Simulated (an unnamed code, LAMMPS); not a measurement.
# Al2O3 with crystalline order left by the classical run (155 atoms): cheaper and dearer calculations compared, part 2 of 3

Aim: see how far forces, energy, pressure and gap of Al2O3 with crystalline order left by the classical run (155 atoms) move when the settings change, and what each change costs. A setting counts as converged where the r.m.s. difference of forces stays under 1 % of the r.m.s. force.

unnamed code; Kohn-Sham DFT, PBE, PAW (set soft_2), plane waves.

The cell: 62 Al and 93 O. The quench rate of 20 K/ps is many orders above laboratory rates. The network of bonds at the start is that of the classical potential that made the cell. Sampling is at Γ alone, for a cell whose shortest periodic width is 11 Å.

So far. Step 4 (Cutoff 250 eV): Forces differ from the reference by 159 meV/Å r.m.s., 39 % of their size, far over a tolerance of 1 %; the energy by +1088 meV/atom, the pressure by +3.1 GPa and the gap by -0.22 eV. The setting is coarser than the default on purpose.

## Step 5: Charge +1 (smearing 0.025 eV, spin polarised)

One electron is taken out with the atoms held, which probes the frontier levels; spin is allowed. Besides, the occupations change to fermi-dirac smearing of 0.025 eV.

input.yaml reads:

```yaml
crystal:
  lattice:
    - [11.3402, 0.0, 0.0]
    - [0.0, 11.3402, 0.0]
    - [0.0, 0.0, 11.3402]
  atoms:
    [... the 155 atom lines of step 3 ...]
total_charge: 1
kpoints:
  mp_grid: { grid: [1, 1, 1] }
hamiltonian:
  xc: pbe
scf:
  occupations: { method: fermi_dirac, width: 0.025 }
  lower_state_search: "off"
output:
  forces: true
  stress: true
  populations: true
  dos:
    method: { smearing: { sigma: 0.15 } }
    de: 0.1
    projected: { site_lists: { Al: [Al], O: [O] } }
  eigenvalues: true
  write_density: true
  write_potential: true
  volumetric_format: npy
magnetization:
  spin_polarized: true
```

Command:

```sh
$ dft run input.yaml --threads 4 --pin off --max-ram 8192MiB --backend cpu --events-out ev --progress --plain --runs-dir out
```

Numbers of over 12 decimals in the logs are rounded to 6 here.

The log of the run:

```text
[...]
Crystal: 155 atoms, lattice volume = 1458.351 Å³
Basis set: ecut = 420 eV, 28425 PW (Γ), exchange–correlation on 160×160×160 points (8 copies of the dense FFT grid, shifted against one another)
Bands: 527, of which v1, the nominal top of the filled ones, is band 372 counted from 1 (371 counted from 0)
Symmetry: 1 space group operations
[...]
k-points: 1
[...]
SCF iter   1: F=—  HF=-86388.208313 eV  |F-HF|=—  |Δ(HF+E_count)|=         —  Δρ=6.70e-2 (↑6.70e-2 ↓6.70e-2)  dr2=2.61e2  dr2_m=0.00e0  M=0.000 μB ∫|m|=0.000 μB  β_m=0.30  ethr=3.10e-3  ⟨swp⟩=6.0  Hψ=2238  notcnv=0  defer=62
[...]
spin=Collinear: Resta preconditioning applied to the charge; magnetization (m = ρ↑ − ρ↓) channel mixes plain (no charge-response kernel on spin).
SCF iter   2: F=—  HF=-86328.541291 eV  |F-HF|=—  |Δ(HF+E_count)|=    5.97e1  Δρ=3.11e-2 (↑3.11e-2 ↓3.11e-2)  dr2=6.17e1  dr2_m=0.00e0  M=0.000 μB ∫|m|=0.000 μB  β_m=0.42  ethr=3.10e-3  ⟨swp⟩=2.0  Hψ=985  notcnv=0  defer=148
SCF iter   3: F=—  HF=-86314.906545 eV  |F-HF|=—  |Δ(HF+E_count)|=    1.36e1  Δρ=1.77e-2 (↑1.77e-2 ↓1.77e-2)  dr2=1.55e1  dr2_m=0.00e0  M=0.000 μB ∫|m|=0.000 μB  β_m=0.47  ethr=3.10e-3  ⟨swp⟩=4.0  Hψ=761  notcnv=0  defer=148
[...]
SCF iter  38: F=-86313.447073 eV  HF=-86313.447073 eV  |F-HF|=1.92e-8  |Δ(HF+E_count)|=   3.00e-9  Δρ=1.05e-6 (↑1.64e-7 ↓1.05e-6)  dr2=2.30e-8  dr2_m=3.99e-9  M=0.976 μB ∫|m|=1.063 μB  β_m=0.37  ethr=3.10e-12  ⟨swp⟩=4.0  Hψ=4610  notcnv=0
SCF iter  39: F=-86313.447073 eV  HF=-86313.447073 eV  |F-HF|=1.51e-9  |Δ(HF+E_count)|=  7.57e-10  Δρ=2.78e-7 (↑8.89e-8 ↓2.78e-7)  dr2=1.81e-9  dr2_m=2.85e-10  M=0.976 μB ∫|m|=1.063 μB  ethr=3.09e-12  ⟨swp⟩=4.0  Hψ=4163  notcnv=0
SCF 1 converged in 39 iterations: F = -86313.447073 eV  dr2 = 1.81e-9
[...]
SCF converged after 39 iterations
Magnetization: 0.9761 μB (371.9880 up, 371.0120 down)
Absolute magnetization: 1.0644 μB (∫|ρ↑−ρ↓|, with the PAW one-centre terms)
[...]
Per-site moments (μB) at R_I (Å): [(-0.000206915, 0.733095), (-8.70119279665902e-5, 0.730816), (-0.000212688, 0.737822), (-7.272522329230491e-6, 0.729895), (-9.527107395980683e-5, 0.716826), [...]
Free energy (F): -86313.447073 eV
[...]
Internal energy: -86313.396002 eV  (E = F + TS)
E sigma→0 (E₀):  -86313.421537 eV
Entropy (-TS):   -0.051071 eV (-0.329 meV/atom)
Fermi energy:    7.079658 eV
[...]
Σ components = -86313.447073   (vs F -86313.447073, Δ=0.00e0)
--- Forces (eV/Å), atoms counted from 1 ---
  atom   1  Al    -0.19753104     0.30617340    -0.00344516
  atom   2  Al     0.00767032    -0.13971277     0.02759904
  atom   3  Al    -0.09633232     0.15241521     0.32767572
  atom   4  Al    -0.21403933     0.28395164    -0.02226076
[...]
atom 155  O      0.73783394     0.24879017    -0.73220983
  max |Σ_I F_I| component: 1.13e-4 eV/Å
--- Stress (GPa, compression-positive) ---
        9.405829       1.233734       0.492208
        1.233734       2.664697       4.279453
        0.492209       4.279447       6.504728
  P = ⅓ Tr σ = 6.1918 GPa (61.918 kbar)
--- Band table (eV) ---
[...]
--- Löwdin populations: 155 sites ---
  site symbol       q [e]    m [muB]
     0     Al      1.6891    -0.0020
     1     Al      1.7038    -0.0008
     2     Al      1.7283    -0.0019
[...]
154      O      6.8020     0.0040
  spilling = 0.008082 (of n_electrons = 743.000000)
```

Wall time 2.7 min (4 threads of Arm Neoverse V1, shared host); peak memory 3.7 GiB.

The program notes that spin was on with no starting moments.

Keys that differ from the reference: magnetization.spin_polarized = true, scf.lower_state_search = "off", scf.occupations.method = "fermi_dirac", scf.occupations.width = 0.025 and total_charge = 1.

Forces differ from the reference by 109 meV/Å r.m.s., 27 % of their size. It took 2.7 min and 39 cycles; the reference's time can't be set against it, since the two runs asked for unlike analyses. The charged cell sits on a uniform background, and 4 levels, counted over both spins, are partly filled, with a moment of 0.98 μB; smearing, self-interaction or a start without moments can each leave the charge so.

The run gave:

* free energy: -86313.4471 eV
* free energy per atom: -556.8609 eV/atom
* SCF cycles: 39
* pressure: 6.192 GPa
* r.m.s. force component: 0.402 eV/Å
* longest force: 1.588 eV/Å
* Fermi energy: 7.08 eV
* levels partly filled by over 2 per cent: 4
* total moment: 0.9761 μB
* absolute moment: 1.064 μB
* spilling of the projection: 0.008082

Length of the force by element and coordination:

| element | coordination | atoms | mean length of the force (eV/Å) | spread | least | most |
| --- | --- | --- | --- | --- | --- | --- |
| Al | all | 62 | 0.470 | 0.201 | 0.128 | 1.02 |
| Al | 4 | 15 | 0.518 | 0.197 | 0.163 | 0.883 |
| Al | 5 | 21 | 0.514 | 0.192 | 0.143 | 0.883 |
| Al | 6 | 26 | 0.406 | 0.193 | 0.128 | 1.02 |
| O | all | 93 | 0.734 | 0.308 | 0.0985 | 1.59 |
| O | 3 | 52 | 0.713 | 0.261 | 0.132 | 1.30 |
| O | 4 | 40 | 0.768 | 0.358 | 0.0985 | 1.59 |
| O | 5 | 1 | 0.480 | 0 | 0.480 | 0.480 |

Löwdin charges by element and coordination (they lack the spilled electrons, 0.039 e an atom on average):

| element | coordination | atoms | mean charge (e) | spread | least | most |
| --- | --- | --- | --- | --- | --- | --- |
| Al | all | 62 | 1.33 | 0.0351 | 1.27 | 1.41 |
| Al | 4 | 15 | 1.37 | 0.0128 | 1.36 | 1.41 |
| Al | 5 | 21 | 1.33 | 0.0218 | 1.30 | 1.38 |
| Al | 6 | 26 | 1.30 | 0.0185 | 1.27 | 1.36 |
| O | all | 93 | -0.811 | 0.0162 | -0.839 | -0.770 |
| O | 3 | 52 | -0.820 | 0.0105 | -0.839 | -0.791 |
| O | 4 | 40 | -0.800 | 0.0152 | -0.828 | -0.770 |
| O | 5 | 1 | -0.791 | 0 | -0.791 | -0.791 |

Magnetic moments by element and coordination:

| element | coordination | atoms | mean moment (μB) | spread | least | most |
| --- | --- | --- | --- | --- | --- | --- |
| Al | all | 62 | -1.0e-4 | 1.0e-4 | -4.0e-4 | 1.0e-4 |
| Al | 4 | 15 | 0 | 1.0e-4 | -2.0e-4 | 0 |
| Al | 5 | 21 | -1.0e-4 | 1.0e-4 | -4.0e-4 | 0 |
| Al | 6 | 26 | -1.0e-4 | 1.0e-4 | -4.0e-4 | 1.0e-4 |
| O | all | 93 | 0.0088 | 0.0167 | 0 | 0.09 |
| O | 3 | 52 | 0.0134 | 0.021 | 0 | 0.09 |
| O | 4 | 40 | 0.0029 | 0.0037 | 1.0e-4 | 0.0156 |
| O | 5 | 1 | 2.0e-4 | 0 | 2.0e-4 | 2.0e-4 |

States in the cell by windows of 1 eV, zero at the Fermi level; the larger projections on atomic orbitals stand beside the total:

| from (eV) | to (eV) | total up | total down | O p | Al p |
| --- | --- | --- | --- | --- | --- |
| -10 | -8 | 0.0 | 0.0 | 0.0 | 0.0 |
| -8 | -7 | 1.9 | 1.8 | 2.7 | 0.2 |
| -7 | -6 | 24.1 | 24.0 | 35.7 | 3.9 |
| -6 | -5 | 33.2 | 33.1 | 50.3 | 8.1 |
| -5 | -4 | 39.2 | 39.1 | 62.1 | 10.3 |
| -4 | -3 | 42.7 | 42.5 | 72.5 | 8.6 |
| -3 | -2 | 53.4 | 53.3 | 97.0 | 6.4 |
| -2 | -1 | 50.5 | 50.3 | 95.8 | 2.7 |
| -1 | 0 | 33.3 | 32.2 | 63.4 | 0.9 |
| 0 | 1 | 0.7 | 2.6 | 3.3 | 0.0 |
| 1 | 4 | 0.0 | 0.0 | 0.0 | 0.0 |
| 4 | 5 | 1.0 | 1.0 | 0.0 | 0.1 |

Between -20 and -10 eV lie 186 more states.

The levels nearest the highest filled one (over half full), pooled over k-points and spins:

| level less the highest filled one (eV) | occupation |
| --- | --- |
| -0.120 | 0.998 |
| -0.107 | 0.996 |
| -0.0952 | 0.994 |
| -0.027 | 0.915 |
| -0.01 | 0.845 |
| 0 | 0.785 |
| 0.0353 | 0.471 |
| 4.28 | 0 |
| 4.28 | 0 |
| 6.00 | 0 |
| 6.00 | 0 |
| 6.08 | 0 |

Spin density in the ab plane at fractional z = 0.142, with atoms of Al and O within 0.2 Å of it.

Ten even steps from '_' (-0.03 × 1e-2 e/Å³) to '@' (4.11 × 1e-2 e/Å³), each cell a mean:
```
________________________________________________________________
________________________________________________________________
________________________________________________________________
________________________________________________________________
________________________________________________________________
________________________________________________________________
________________________________________________________________
________________________________________________________________
__________....__________________________________________________
________..@@##..________________________________________________
______..::##++..________________________________________________
________________________________________________________________
________________________________________________________________
________________________________________________________________
________________________________________________________________
________________________________________________________________
________________________________________________________________
________________________________________________________________
________________________________________________________________
________________________________________________________________
________________________________________________________________
________________________________________________________________
________________________________________________________________
________________________________________________________________
```
Columns run along a (11.3 Å), rows up along b (11.3 Å). Atoms in or near the plane, at fractional coordinates: Al at (0.75, 0.15), Al at (0.05, 0.22), Al at (0.28, 0.14), Al at (0.75, 0.86), O at (0.91, 0.88), O at (0.15, 0.84), O at (0.14, 0.34), O at (0.14, 0.08), O at (0.37, 0.76), O at (0.16, 0.57), O at (0.59, 0.86).

Electrostatic potential energy in the ab plane at fractional z = 0.142, with atoms of Al and O within 0.2 Å of it. With pseudopotentials it is smooth inside the atoms' cores, unlike the true potential.

Ten even steps from '0' (-32 eV) to '9' (13 eV), each cell a mean:
```
54458998777436865556898888999987
55568886555689988766887556785357
77763365576579999500475665560006
99830026555679998400375676573238
99961158766325887755887555789999
99987889995001765678999888999999
99877789998425766689999999999999
99877789999988887889999999999889
99987789999999999999999999996104
89961038999999999899999999996103
66750028999635887678999999999767
55566577787201665556899988899986
55568875557535755656898755578986
66688865556899875557897566568787
88863356567999988789998556566458
99820038889999998999999766688789
77641269998536998999999998999998
55556899996103899999999989999997
57756887666447999999997666898776
55557875565689999988975665672015
77653565675589999988875676572016
99710046555689986667886555788779
88730168777668865655788778999999
66677899887214755765789999999998
```
Columns run along a (11.3 Å; values clipped at the 3rd and 97th percentile), rows up along b (11.3 Å). Atoms in or near the plane, at fractional coordinates: Al at (0.75, 0.15), Al at (0.05, 0.22), Al at (0.28, 0.14), Al at (0.75, 0.86), O at (0.91, 0.88), O at (0.15, 0.84), O at (0.14, 0.34), O at (0.14, 0.08), O at (0.37, 0.76), O at (0.16, 0.57), O at (0.59, 0.86).

## Step 6: Dispersion D4

Semilocal functionals miss long-range dispersion, so a term for it is added. Such a term doesn't depend on the density, so the levels stay.

This step: Kohn-Sham DFT, PBE+D4, PAW (set soft_2), plane waves (unnamed code).

input.yaml, the sections that differ from step 5:

```yaml
hamiltonian:
  xc: pbe
  dispersion: d4
scf:
  occupations: { method: fixed }
output:
  forces: true
  stress: true
  populations: true
  dos:
    method: { smearing: { sigma: 0.08 } }
    de: 0.1
    projected: { site_lists: { Al: [Al], O: [O] } }
  eigenvalues: true
# crystal, kpoints: as in step 5
# total_charge: removed
# magnetization: removed
```

The log of the run:

```text
[...]
Crystal: 155 atoms, lattice volume = 1458.351 Å³
Basis set: ecut = 420 eV, 28425 PW (Γ), exchange–correlation on 160×160×160 points (8 copies of the dense FFT grid, shifted against one another)
Bands: 527, of which v1, the nominal top of the filled ones, is band 372 counted from 1 (371 counted from 0)
Symmetry: 1 space group operations
[...]
k-points: 1
[...]
SCF iter   1: F=—  HF=-86344.873266 eV  |F-HF|=—  |Δ(HF+E_count)|=         —  Δρ=2.57e-3  dr2=2.12e-1  ethr=1.77e-3  ⟨swp⟩=5.0  Hψ=1909  notcnv=0  defer=150
[...]
SCF iter   8: F=—  HF=-86344.824873 eV  |F-HF|=—  |Δ(HF+E_count)|=   4.14e-7  Δρ=4.49e-6  dr2=2.12e-7  ethr=1.31e-10  ⟨swp⟩=2.0  Hψ=746  notcnv=0  defer=148
SCF iter   9: F=-86344.824873 eV  HF=-86344.824873 eV  |F-HF|=1.20e-8  |Δ(HF+E_count)|=   2.25e-8  Δρ=1.46e-6  dr2=2.23e-8  ethr=1.34e-11  ⟨swp⟩=21.0  Hψ=3437  notcnv=0
SCF 1 converged in 9 iterations: F = -86344.824873 eV  dr2 = 2.23e-8
[...]
SCF converged after 9 iterations
Free energy (F): -86344.824873 eV
[...]
Internal energy: -86344.824873 eV  (E = F + TS)
E sigma→0 (E₀):  -86344.824873 eV
Fermi energy:    7.365368 eV
[...]
Σ components = -86344.824873   (vs F -86344.824873, Δ=0.00e0)
--- Forces (eV/Å), atoms counted from 1 ---
  atom   1  Al     0.00638446     0.17528294     0.07890177
  atom   2  Al    -0.09025817     0.00779524    -0.01746669
  atom   3  Al    -0.13298657     0.03670962     0.13018702
  atom   4  Al    -0.19052378     0.24664574     0.00688924
[...]
atom 155  O      0.79655764     0.31949412    -0.84935161
  max |Σ_I F_I| component: 1.49e-4 eV/Å
--- Stress (GPa, compression-positive) ---
        4.849677       1.253205       0.531657
        1.253206      -2.023390       4.330650
        0.531658       4.330644       1.758977
  P = ⅓ Tr σ = 1.5284 GPa (15.284 kbar)
--- Band table (eV) ---
[...]
--- Löwdin populations: 155 sites ---
  site symbol       q [e]
     0     Al      1.6933
     1     Al      1.7086
     2     Al      1.7334
[...]
154      O      6.8059
  spilling = 0.008149 (of n_electrons = 744.000000)
```

Wall time 46 s (4 threads); peak memory 2.2 GiB; 3 min of CPU time.

Forces differ from the reference by 8.9 meV/Å r.m.s., 2.2 % of their size; the pressure by -4.1 GPa.

## Step 7: Accuracy high

The program's preset is set to high. The cutoff stays at 420 eV, so this doesn't test the plane-wave basis.

This step: Kohn-Sham DFT, PBE, PAW (set soft_2), plane waves (unnamed code).

input.yaml, the sections that differ from step 6:

```yaml
hamiltonian:
  xc: pbe
output:
  forces: true
  stress: true
  populations: true
  dos:
    method: { smearing: { sigma: 0.15 } }
    de: 0.1
    projected: { site_lists: { Al: [Al], O: [O] } }
  eigenvalues: true
accuracy: high
# crystal, kpoints, scf: as in step 6
```

The log of the run:

```text
[...]
Crystal: 155 atoms, lattice volume = 1458.351 Å³
Basis set: ecut = 420 eV, 28425 PW (Γ), exchange–correlation on 180×180×180 points (8 copies of the dense FFT grid, shifted against one another)
Bands: 527, of which v1, the nominal top of the filled ones, is band 372 counted from 1 (371 counted from 0)
Symmetry: 1 space group operations
[...]
k-points: 1
[...]
SCF iter   1: F=—  HF=-86306.282492 eV  |F-HF|=—  |Δ(HF+E_count)|=         —  Δρ=2.57e-3  dr2=2.12e-1  ethr=1.77e-3  ⟨swp⟩=5.0  Hψ=1909  notcnv=0  defer=150
[...]
SCF iter  10: F=—  HF=-86306.233596 eV  |F-HF|=—  |Δ(HF+E_count)|=   3.38e-9  Δρ=3.85e-7  dr2=1.76e-9  ethr=1.00e-12  ⟨swp⟩=4.0  Hψ=1484  notcnv=0
SCF iter  11: F=-86306.233596 eV  HF=-86306.233596 eV  |F-HF|=4.37e-11  |Δ(HF+E_count)|=  3.20e-10  Δρ=1.42e-7  dr2=2.41e-10  ethr=1.00e-12  ⟨swp⟩=3.0  Hψ=1275  notcnv=0
SCF 1 converged in 11 iterations: F = -86306.233596 eV  dr2 = 2.41e-10
[...]
SCF converged after 11 iterations
Free energy (F): -86306.233596 eV
[...]
Internal energy: -86306.233596 eV  (E = F + TS)
E sigma→0 (E₀):  -86306.233596 eV
Fermi energy:    7.365377 eV
[...]
Σ components = -86306.233596   (vs F -86306.233596, Δ=0.00e0)
--- Forces (eV/Å), atoms counted from 1 ---
  atom   1  Al    -0.00105647     0.19670797     0.07340993
  atom   2  Al    -0.07274699    -0.00320758    -0.00348908
  atom   3  Al    -0.13070797     0.02941528     0.14730014
  atom   4  Al    -0.18859040     0.24851920    -0.00986943
[...]
atom 155  O      0.80155550     0.32554077    -0.86296166
  max |Σ_I F_I| component: 1.98e-5 eV/Å
--- Stress (GPa, compression-positive) ---
        8.914097       1.263883       0.521108
        1.263884       2.050245       4.364563
        0.521109       4.364557       5.813891
  P = ⅓ Tr σ = 5.5927 GPa (55.927 kbar)
--- Band table (eV) ---
[...]
--- Löwdin populations: 155 sites ---
  site symbol       q [e]
     0     Al      1.6933
     1     Al      1.7086
     2     Al      1.7334
[...]
154      O      6.8059
  spilling = 0.008149 (of n_electrons = 744.000000)
```

Wall time 51 s (4 threads); peak memory 2.3 GiB; 3.3 min of CPU time.

Forces differ from the reference by 0.007 meV/Å r.m.s., 0.0017 % of their size, well within a tolerance of 1 %.

## Step 8: With crystal.symmetry.detect = false

Changed here: crystal.symmetry.detect = false.

input.yaml: that of step 7 with these lines changed.

```diff
@@ -7,2 +7,3 @@
     [... the 155 atom lines of step 3 ...]
+  symmetry: { detect: false }
 kpoints:
@@ -22,2 +23 @@
   eigenvalues: true
-accuracy: high
```

The log of the run:

```text
[...]
Crystal: 155 atoms, lattice volume = 1458.351 Å³
Basis set: ecut = 420 eV, 28425 PW (Γ), exchange–correlation on 160×160×160 points (8 copies of the dense FFT grid, shifted against one another)
Bands: 527, of which v1, the nominal top of the filled ones, is band 372 counted from 1 (371 counted from 0)
Symmetry: 1 space group operations
k-points: 1
[...]
SCF iter   1: F=—  HF=-86306.281988 eV  |F-HF|=—  |Δ(HF+E_count)|=         —  Δρ=2.57e-3  dr2=2.12e-1  ethr=1.77e-3  ⟨swp⟩=5.0  Hψ=1909  notcnv=0  defer=150
[...]
SCF iter   8: F=—  HF=-86306.233595 eV  |F-HF|=—  |Δ(HF+E_count)|=   4.14e-7  Δρ=4.49e-6  dr2=2.12e-7  ethr=1.31e-10  ⟨swp⟩=2.0  Hψ=746  notcnv=0  defer=148
SCF iter   9: F=-86306.233595 eV  HF=-86306.233595 eV  |F-HF|=1.20e-8  |Δ(HF+E_count)|=   2.25e-8  Δρ=1.46e-6  dr2=2.23e-8  ethr=1.34e-11  ⟨swp⟩=21.0  Hψ=3437  notcnv=0
SCF 1 converged in 9 iterations: F = -86306.233595 eV  dr2 = 2.23e-8
[...]
SCF converged after 9 iterations
Free energy (F): -86306.233595 eV
[...]
Internal energy: -86306.233595 eV  (E = F + TS)
E sigma→0 (E₀):  -86306.233595 eV
Fermi energy:    7.365368 eV
[...]
Σ components = -86306.233595   (vs F -86306.233595, Δ=0.00e0)
--- Forces (eV/Å), atoms counted from 1 ---
  atom   1  Al    -0.00105200     0.19670909     0.07341349
  atom   2  Al    -0.07274487    -0.00320860    -0.00349065
  atom   3  Al    -0.13071265     0.02940836     0.14727789
  atom   4  Al    -0.18860971     0.24851476    -0.00990410
[...]
atom 155  O      0.80155779     0.32553791    -0.86296026
  max |Σ_I F_I| component: 1.49e-4 eV/Å
--- Stress (GPa, compression-positive) ---
        8.914068       1.263874       0.521113
        1.263875       2.050244       4.364556
        0.521113       4.364550       5.813880
  P = ⅓ Tr σ = 5.5927 GPa (55.927 kbar)
--- Band table (eV) ---
[...]
--- Löwdin populations: 155 sites ---
  site symbol       q [e]
     0     Al      1.6933
     1     Al      1.7086
     2     Al      1.7334
[...]
154      O      6.8059
  spilling = 0.008149 (of n_electrons = 744.000000)
```

Run time: 42 s. Hardware: 4 threads; peak memory 2.2 GiB; 2.7 min of CPU time.

Forces differ from the reference by 0 meV/Å r.m.s., 1.0e-4 % of their size.

(Continued in part 3 of 3.)

[Logs are printed without paths, hosts, clocks, repeated set-up lines and the standing remarks that a program may print on its own settings, such as how far it seeks lower states.]

[Hosts, paths, dates, database ids (printed as entryN), source tags and the programs' standing remarks are cut or masked in the printed files.]
